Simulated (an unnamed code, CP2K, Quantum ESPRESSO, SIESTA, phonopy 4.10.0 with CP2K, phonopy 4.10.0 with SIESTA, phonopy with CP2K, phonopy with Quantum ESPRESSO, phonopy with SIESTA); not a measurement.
# SnO2 (P-3m1): modes at Γ in several programs, part 2 of 2

Aim: the zone-centre modes of SnO2 (P-3m1) from the forces on displaced atoms, in more than one program.

Quantum ESPRESSO 7.5; DFT LDA, scalar-relativistic, plane waves, PseudoDojo norm-conserving pseudopotentials (first level; the others are named where they enter).

So far, highest optical zone-centre mode (no LO-TO term) (cm⁻¹): step 5 (from forces to phonons, Quantum ESPRESSO LDA (own cell)) 541.

## (8) Force constants by phonopy, SIESTA LDA TZP

Level of this step: DFT LDA, numerical atomic orbitals (TZP), PseudoDojo norm-conserving pseudopotentials converted to PSML (phonopy 4.10.0 with SIESTA).

File phonons.py:

```python
import numpy as np
import phonopy

ph = phonopy.load('phonopy_disp.yaml', produce_fc=False, is_nac=False)
f = np.load('forces.npy')
ph.forces = f - f.mean(axis=1, keepdims=True)
ph.produce_force_constants()
ph.symmetrize_force_constants()
ph.run_qpoints([[0, 0, 0]])
print('THz', np.round(ph.qpoints.frequencies[0], 3))
ph.set_irreps([0, 0, 0], degeneracy_tolerance=0.05)
ph.show_irreps()
```

Run with:

```console
$ python phonons.py
```

Log:

```text
THz [-0.    -0.     0.    12.651 12.651 13.807 13.807 14.904 16.7  ]

-------------------------------
  Irreducible representations
-------------------------------
q-point: [0. 0. 0.]
Point group: -3m
Point group at q-point: -3m

Original rotation matrices:

     1         2         3         4         5         6
 --------  --------  --------  --------  --------  --------
  1  0  0  -1  0  0   0 -1  0   0  1  0  -1  1  0   1 -1  0
  0  1  0   0 -1  0   1 -1  0  -1  1  0  -1  0  0   1  0  0
  0  0  1   0  0 -1   0  0  1   0  0 -1   0  0  1   0  0 -1

     7         8         9        10        11        12
 --------  --------  --------  --------  --------  --------
  0  1  0   0 -1  0   1 -1  0  -1  1  0  -1  0  0   1  0  0
  1  0  0  -1  0  0   0 -1  0   0  1  0  -1  1  0   1 -1  0
  0  0 -1   0  0  1   0  0 -1   0  0  1   0  0 -1   0  0  1

Transformation matrix:

 1.000 -0.000  0.000
 0.000  1.000  0.000
 0.000  0.000  1.000

Rotation matrices after transformation matrix:

     E         i        C3        S6        C3        S6
 --------  --------  --------  --------  --------  --------
  1  0  0  -1  0  0   0 -1  0   0  1  0  -1  1  0   1 -1  0
  0  1  0   0 -1  0   1 -1  0  -1  1  0  -1  0  0   1  0  0
  0  0  1   0  0 -1   0  0  1   0  0 -1   0  0  1   0  0 -1

    C2'       sgd       C2'       sgd       C2'       sgd
 --------  --------  --------  --------  --------  --------
  0  1  0   0 -1  0   1 -1  0  -1  1  0  -1  0  0   1  0  0
  1  0  0  -1  0  0   0 -1  0   0  1  0  -1  1  0   1 -1  0
  0  0 -1   0  0  1   0  0 -1   0  0  1   0  0 -1   0  0  1

Character table:

  1 (  -0.000): Not found. Try adjusting tolerance value in IRREPS.
    ( 3,   0.0) ( 3, 180.0) ( 0,   0.0) ( 0,   0.0) ( 0,   0.0) ( 0,   0.0)
    ( 1, 180.0) ( 1,   0.0) ( 1, 180.0) ( 1,   0.0) ( 1, 180.0) ( 1,   0.0)

  4 (  12.651): Eu
    ( 2,   0.0) ( 2, 180.0) ( 1, 180.0) ( 1,   0.0) ( 1, 180.0) ( 1,   0.0)
    ( 0,   0.0) ( 0,   0.0) ( 0,   0.0) ( 0,   0.0) ( 0,   0.0) ( 0,   0.0)

  6 (  13.807): Eg
    ( 2,   0.0) ( 2,   0.0) ( 1, 180.0) ( 1, 180.0) ( 1, 180.0) ( 1, 180.0)
    ( 0,   0.0) ( 0,   0.0) ( 0,   0.0) ( 0,   0.0) ( 0,   0.0) ( 0,   0.0)

  8 (  14.904): A1g
    ( 1,   0.0) ( 1,   0.0) ( 1,   0.0) ( 1,   0.0) ( 1,   0.0) ( 1,   0.0)
    ( 1,   0.0) ( 1,   0.0) ( 1,   0.0) ( 1,   0.0) ( 1,   0.0) ( 1,   0.0)

  9 (  16.700): A2u
    ( 1,   0.0) ( 1, 180.0) ( 1,   0.0) ( 1, 180.0) ( 1,   0.0) ( 1, 180.0)
    ( 1, 180.0) ( 1,   0.0) ( 1, 180.0) ( 1,   0.0) ( 1, 180.0) ( 1,   0.0)
```

Worked out from the results:

| Item | Value |
| --- | --- |
| highest optical zone-centre mode (no LO-TO term) | 557.1 cm⁻¹ |
| lowest optical zone-centre mode | 422.0 cm⁻¹ |

No LO-TO term; unit eigenvectors of the mass-weighted matrix. Modes at Γ, with each element's share of the kinetic energy:

| mode | frequency (cm⁻¹) | Sn % | O % |
| --- | --- | --- | --- |
| 1 | 0.0 | 79 | 21 |
| 2 | 0.0 | 79 | 21 |
| 3 | 0.0 | 79 | 21 |
| 4 | 422.0 | 21 | 79 |
| 5 | 422.0 | 21 | 79 |
| 6 | 460.6 | 0 | 100 |
| 7 | 460.6 | 0 | 100 |
| 8 | 497.1 | 0 | 100 |
| 9 | 557.1 | 21 | 79 |

The highest optical mode goes from 541 cm⁻¹ in the first level to 557 cm⁻¹ in the same cell.

## (9) The two compared: Quantum ESPRESSO LDA PseudoDojo 72 (own cell) and SIESTA LDA TZP

Modes are matched by rank at each shared wavevector, so modes of unlike symmetry can be paired where their order differs.

Numbers from this step:

```
root-mean-square difference : 7.41 cm⁻¹
largest difference          : 16.54 cm⁻¹
```

Mode numbers are those of the first run; the acoustic modes at Γ are left out. Frequencies side by side, by row:

```csv
q (reciprocal lattice),mode,Quantum ESPRESSO LDA PseudoDojo 72 (own cell) (cm⁻¹),SIESTA LDA TZP (cm⁻¹)
0 0 0,4,416.9,422
0 0 0,5,416.9,422
0 0 0,6,461.4,460.6
0 0 0,7,461.4,460.6
0 0 0,8,495.3,497.1
0 0 0,9,540.5,557.1
```

The largest difference on the solved modes is 16.5 cm⁻¹, 3.1 % of the first level's highest frequency, between 541 and 557 cm⁻¹ as paired by rank.

## (10) Relaxing the atoms, CP2K LDA DZVP-MOLOPT-SR-GTH

The cell is kept, and the atoms are brought to rest at this level, so that the force constants belong to its own geometry. Gaussian orbitals (DZVP-MOLOPT-SR-GTH) carry the states and a plane-wave grid the density; both limit the forces.

This step: DFT LDA, Gaussian and plane waves, DZVP-MOLOPT-SR-GTH basis, GTH pseudopotentials (CP2K 2026.2).

File relax.py:

```python
import os
import numpy as np
from ase.io import read, write
from ase.units import Rydberg
from ase.calculators.cp2k import CP2K
from ase.constraints import FixSymmetry
from ase.optimize import BFGS

INP = '''&FORCE_EVAL
 &DFT
  &XC
   &XC_FUNCTIONAL PADE
   &END
  &END
  &MGRID
   REL_CUTOFF 60
  &END
  &QS
   EPS_DEFAULT 1E-12
  &END
  &KPOINTS
   SCHEME MONKHORST-PACK 9 9 1
   GAMMA_CENTERED T
  &END
  &SCF
   EPS_SCF 2E-8
   SCF_GUESS ATOMIC
   ADDED_MOS 8
   &DIAGONALIZATION
   &END
   &MIXING
    METHOD BROYDEN_MIXING
    ALPHA 0.2
    NBUFFER 10
   &END
   &SMEAR
    METHOD FERMI_DIRAC
    ELECTRONIC_TEMPERATURE 300
   &END
  &END
 &END
&END'''

def calculator(label):
    return CP2K(command='mpirun -n 2 cp2k.psmp -s', label=label, xc=None, basis_set='DZVP-MOLOPT-SR-GTH', basis_set_file='BASIS_MOLOPT',
                potential_file='GTH_POTENTIALS', pseudo_potential='GTH-PADE', cutoff=1200 * Rydberg, max_scf=200,
                stress_tensor=False, print_level='MEDIUM', inp=INP)

atoms = read('POSCAR')
atoms.set_constraint(FixSymmetry(atoms, symprec=1e-3))
atoms.calc = calculator('relax')
opt = BFGS(atoms, trajectory='relax.traj')
if not opt.run(fmax=0.002, steps=80):
    raise RuntimeError('relaxation not converged')
print('cell', atoms.cell.cellpar().round(4), 'volume per atom', round(atoms.get_volume() / len(atoms), 4))
```

File POSCAR:

```
Sn O 
 1.0000000000000000
     3.1753429978470087    0.0000000000000000    0.0000000000000000
    -1.5876714989235043    2.7499277018645456    0.0000000000000000
     0.0000000000000000    0.0000000000000000   20.0000000000000000
 Sn  O  
   1   2
Direct
  0.0000000000000000  0.0000000000000000  0.5000000000000000
  0.3333333333333333  0.6666666666666666  0.5494727000000000
  0.6666666666666666  0.3333333333333333  0.4505273000000000
```

Run with:

```console
$ python relax.py
```

Log:

```text
[clock times left out]
Step          Energy          fmax
BFGS:    0     -969.274561        0.112889
BFGS:    1     -969.274889        0.090757
BFGS:    2     -969.275483        0.001471
cell [  3.1753   3.1753  20.      90.      90.     120.    ] volume per atom 58.2131
```

Hardware: 2 MPI ranks of Arm Neoverse V1, shared host.

Step by step:

```csv
step,energy less that of the first step (eV),largest force (eV/Å)
1,0.0000,0.1129
2,-0.0003,0.0908
3,-0.0009,0.0015
```

The relaxed structure:

```cif
data_structure
_symmetry_space_group_name_H-M 'P 1'
_symmetry_Int_Tables_number 1
_cell_length_a 3.1753
_cell_length_b 3.1753
_cell_length_c 20.0000
_cell_angle_alpha 90.000
_cell_angle_beta 90.000
_cell_angle_gamma 120.000
_cell_volume 174.64
loop_
_atom_site_label
_atom_site_type_symbol
_atom_site_fract_x
_atom_site_fract_y
_atom_site_fract_z
_atom_site_occupancy
Sn1 Sn 0.00000 0.00000 0.50000 1
O2 O 0.33333 0.66667 0.54906 1
O3 O 0.66667 0.33333 0.45094 1
```

The free energy falls by 0.3 meV an atom, and the optimiser's largest gradient ends at 0.001 eV/Å.

## (11) Forces on displaced atoms, CP2K LDA DZVP-MOLOPT-SR-GTH

In this tall cell the chosen directions point almost along c, so the in-plane shifts are only some thousandths of an Å and the in-plane and shear modes carry more noise.

File forces.py:

```python
import os
import numpy as np
from ase.io import read, write
from ase.units import Rydberg
from ase.calculators.cp2k import CP2K
from glob import glob

INP = '''&FORCE_EVAL
 &DFT
  &XC
   &XC_FUNCTIONAL PADE
   &END
  &END
  &MGRID
   REL_CUTOFF 60
  &END
  &QS
   EPS_DEFAULT 1E-12
  &END
  &KPOINTS
   SCHEME MONKHORST-PACK 9 9 1
   GAMMA_CENTERED T
  &END
  &SCF
   EPS_SCF 2E-8
   SCF_GUESS ATOMIC
   ADDED_MOS 8
   &DIAGONALIZATION
   &END
   &MIXING
    METHOD BROYDEN_MIXING
    ALPHA 0.2
    NBUFFER 10
   &END
   &SMEAR
    METHOD FERMI_DIRAC
    ELECTRONIC_TEMPERATURE 300
   &END
  &END
 &END
&END'''

def calculator(label):
    return CP2K(command='mpirun -n 2 cp2k.psmp -s', label=label, xc=None, basis_set='DZVP-MOLOPT-SR-GTH', basis_set_file='BASIS_MOLOPT',
                potential_file='GTH_POTENTIALS', pseudo_potential='GTH-PADE', cutoff=1200 * Rydberg, max_scf=200,
                stress_tensor=False, print_level='MEDIUM', inp=INP)

forces = []
for name in sorted(glob('POSCAR-*')):
    atoms = read(name, format='vasp')
    atoms.calc = calculator(name.replace('POSCAR', 'disp'))
    forces.append(atoms.get_forces())
    print(name, 'energy', round(atoms.get_potential_energy(), 6), 'eV  largest force', round(float(abs(forces[-1]).max()), 5), 'eV/A', flush=True)
    atoms.calc.close()
np.save('forces.npy', np.array(forces))
```

Edit POSCAR of step 10 so:

```diff
@@ -9,3 +9,3 @@
   0.0000000000000000  0.0000000000000000  0.5000000000000000
-  0.3333333333333333  0.6666666666666666  0.5494727000000000
-  0.6666666666666666  0.3333333333333333  0.4505273000000000
+  0.3333333333333333  0.6666666666666666  0.5490614000000001
+  0.6666666666666666  0.3333333333333333  0.4509386000000000
```

File displace.py:

```python
import phonopy
from phonopy.interface.calculator import read_crystal_structure, write_supercells_with_displacements

cell, info = read_crystal_structure('POSCAR', interface_mode='vasp')
ph = phonopy.Phonopy(cell, supercell_matrix=[1, 1, 1], primitive_matrix='P')
ph.generate_displacements(distance=0.02)
write_supercells_with_displacements('vasp', ph.supercell, ph.supercells_with_displacements)
ph.save('phonopy_disp.yaml')
print(len(ph.supercells_with_displacements), 'displaced supercells of', len(ph.supercell), 'atoms')
```

Run with:

```console
$ python displace.py
$ python forces.py
```

Log:

```text
POSCAR-001 energy -969.27014 eV  largest force 0.5336 eV/A
POSCAR-002 energy -969.272824 eV  largest force 0.26533 eV/A
POSCAR-003 energy -969.272624 eV  largest force 0.28317 eV/A
```

Hardware: 2 MPI ranks.

Worked out from the results:

- net force left over, by displaced cell: 7.00e-5, 0.00543, 0.00654 eV/Å

The largest force components lie between 0.27 and 0.53 eV/Å.

## (12) From forces to phonons, CP2K LDA DZVP-MOLOPT-SR-GTH

phonons.py is that of step 8.

Run with:

```console
$ python phonons.py
```

Log:

```text
THz [-0.    -0.     0.    11.927 11.927 13.981 13.981 14.715 16.187]

-------------------------------
  Irreducible representations
-------------------------------
q-point: [0. 0. 0.]
Point group: -3m
Point group at q-point: -3m

Original rotation matrices:

     1         2         3         4         5         6
 --------  --------  --------  --------  --------  --------
  1  0  0  -1  0  0   0 -1  0   0  1  0  -1  1  0   1 -1  0
  0  1  0   0 -1  0   1 -1  0  -1  1  0  -1  0  0   1  0  0
  0  0  1   0  0 -1   0  0  1   0  0 -1   0  0  1   0  0 -1

     7         8         9        10        11        12
 --------  --------  --------  --------  --------  --------
[...]
Transformation matrix:

 1.000 -0.000  0.000
 0.000  1.000  0.000
 0.000  0.000  1.000

Rotation matrices after transformation matrix:

     E         i        C3        S6        C3        S6
 --------  --------  --------  --------  --------  --------
[...]
C2'       sgd       C2'       sgd       C2'       sgd
 --------  --------  --------  --------  --------  --------
[...]
1  0  0  -1  0  0   0 -1  0   0  1  0  -1  1  0   1 -1  0
  0  0 -1   0  0  1   0  0 -1   0  0  1   0  0 -1   0  0  1

Character table:

  1 (  -0.000): Not found. Try adjusting tolerance value in IRREPS.
    ( 3,   0.0) ( 3, 180.0) ( 0,   0.0) ( 0,   0.0) ( 0,   0.0) ( 0,   0.0)
    ( 1, 180.0) ( 1,   0.0) ( 1, 180.0) ( 1,   0.0) ( 1, 180.0) ( 1,   0.0)

  4 (  11.927): Eu
    ( 2,   0.0) ( 2, 180.0) ( 1, 180.0) ( 1,   0.0) ( 1, 180.0) ( 1,   0.0)
[...]
6 (  13.981): Eg
[...]
8 (  14.715): A1g
[...]
9 (  16.187): A2u
    ( 1,   0.0) ( 1, 180.0) ( 1,   0.0) ( 1, 180.0) ( 1,   0.0) ( 1, 180.0)
    ( 1, 180.0) ( 1,   0.0) ( 1, 180.0) ( 1,   0.0) ( 1, 180.0) ( 1,   0.0)
```

Numbers from this step:

```
highest optical zone-centre mode (no LO-TO term) : 539.9 cm⁻¹
lowest optical zone-centre mode                  : 397.8 cm⁻¹
```

No LO-TO term; unit eigenvectors of the mass-weighted matrix. Modes at Γ, with each element's share of the kinetic energy:

```
mode  frequency (cm⁻¹)  Sn %  O %
   1               0.0    79   21
   2               0.0    79   21
   3               0.0    79   21
   4             397.8    21   79
   5             397.8    21   79
   6             466.3     0  100
   7             466.3     0  100
   8             490.9     0  100
   9             539.9    21   79
```

Displacements in mode 4 (397.8 cm⁻¹), the largest set to 1:
```
Sn1  0.03 -0.27  0.00
O2  -0.10  1.00  0.00
O3  -0.10  1.00  0.00
```

Displacements in mode 9 (539.9 cm⁻¹), the largest set to 1:
```
Sn1  0.00  0.00 -0.27
O2   0.00  0.00  1.00
O3   0.00  0.00  1.00
```

The highest optical mode goes from 540.5 cm⁻¹ in the first level to 539.9 cm⁻¹ in the same cell.

## (13) The two compared: Quantum ESPRESSO LDA PseudoDojo 72 (own cell) and CP2K LDA DZVP-MOLOPT-SR-GTH 1200

Modes are paired by rank here, not by symmetry.

Numbers from this step:

```
root-mean-square difference : 11.52 cm⁻¹
largest difference          : 19.07 cm⁻¹
```

Mode numbers are those of the first run; the acoustic modes at Γ are left out. Frequencies side by side, by row:

```csv
q (reciprocal lattice),mode,Quantum ESPRESSO LDA PseudoDojo 72 (own cell) (cm⁻¹),CP2K LDA DZVP-MOLOPT-SR-GTH 1200 (cm⁻¹)
0 0 0,4,416.9,397.8
0 0 0,5,416.9,397.8
0 0 0,6,461.4,466.3
0 0 0,7,461.4,466.3
0 0 0,8,495.3,490.9
0 0 0,9,540.5,539.9
```

The largest difference on the solved modes is 19.1 cm⁻¹, 3.5 % of the first level's highest frequency, between 417 and 398 cm⁻¹ as paired by rank.

## (14) All levels side by side

Results are set side by side.

Optical modes at the zone centre, no LO-TO term. Levels:

| level | volume (Å³/atom) | highest (cm⁻¹) | median (cm⁻¹) | lowest optical (cm⁻¹) | imaginary modes |
| --- | --- | --- | --- | --- | --- |
| Quantum ESPRESSO LDA PseudoDojo 72 (own cell) | 58.21 | 540.5 | 461.4 | 416.9 | 0 |
| SIESTA LDA TZP | 58.21 | 557.1 | 460.6 | 422 | 0 |
| CP2K LDA DZVP-MOLOPT-SR-GTH 1200 | 58.21 | 539.9 | 466.3 | 397.8 | 0 |

The highest mode spans 539.9 to 557.1 cm⁻¹ over the rows.

## (15) Outcome

| Quantity | Value |
| --- | --- |
| space group after relaxation | P-3m1 |
| highest and lowest optical mode, Quantum ESPRESSO LDA PseudoDojo 72 (own cell) | 540 and 417 cm⁻¹ |
| highest and lowest optical mode, SIESTA LDA TZP | 557 and 422 cm⁻¹ |
| highest and lowest optical mode, CP2K LDA DZVP-MOLOPT-SR-GTH 1200 | 540 and 398 cm⁻¹ |
| highest optical zone-centre mode (no LO-TO term) (first level) | 540.5 cm⁻¹ |

In words: With Quantum ESPRESSO LDA the optical modes of SnO2 at the zone centre run from 417 to 541 cm⁻¹, so it is stable at Γ. In the first level's cell, SIESTA LDA TZP misses Quantum ESPRESSO LDA PseudoDojo 72 by 1.4 %, and CP2K LDA DZVP-MOLOPT-SR-GTH 1200, the farthest, misses it by 2.1 % of its highest frequency (root mean square). SIESTA LDA TZP and CP2K LDA DZVP-MOLOPT-SR-GTH 1200 stand 3.0 % apart by the same measure. Where modes are paired by rank, a crossing of modes can hide larger changes than these shares show. No row of the table has an imaginary mode at the zone centre; other wavevectors were not solved. These are harmonic frequencies at zero temperature: anharmonic shifts and linewidths and thermal expansion are left out. The sheet is repeated along c with vacuum between and no cut of the Coulomb interaction. The unnamed code's run uses PAW files made for PBE under another functional. The sheet was typed on a prototype.

[Host names and launcher messages were left out of these logs when they were recorded.]

[Logs are printed without paths, hosts, clocks, repeated set-up lines and the standing remarks that a program may print on its own settings, such as how far it seeks lower states.]

[Hosts, paths, dates, database ids (printed as entryN), source tags and the programs' standing remarks are cut or masked in the printed files.]
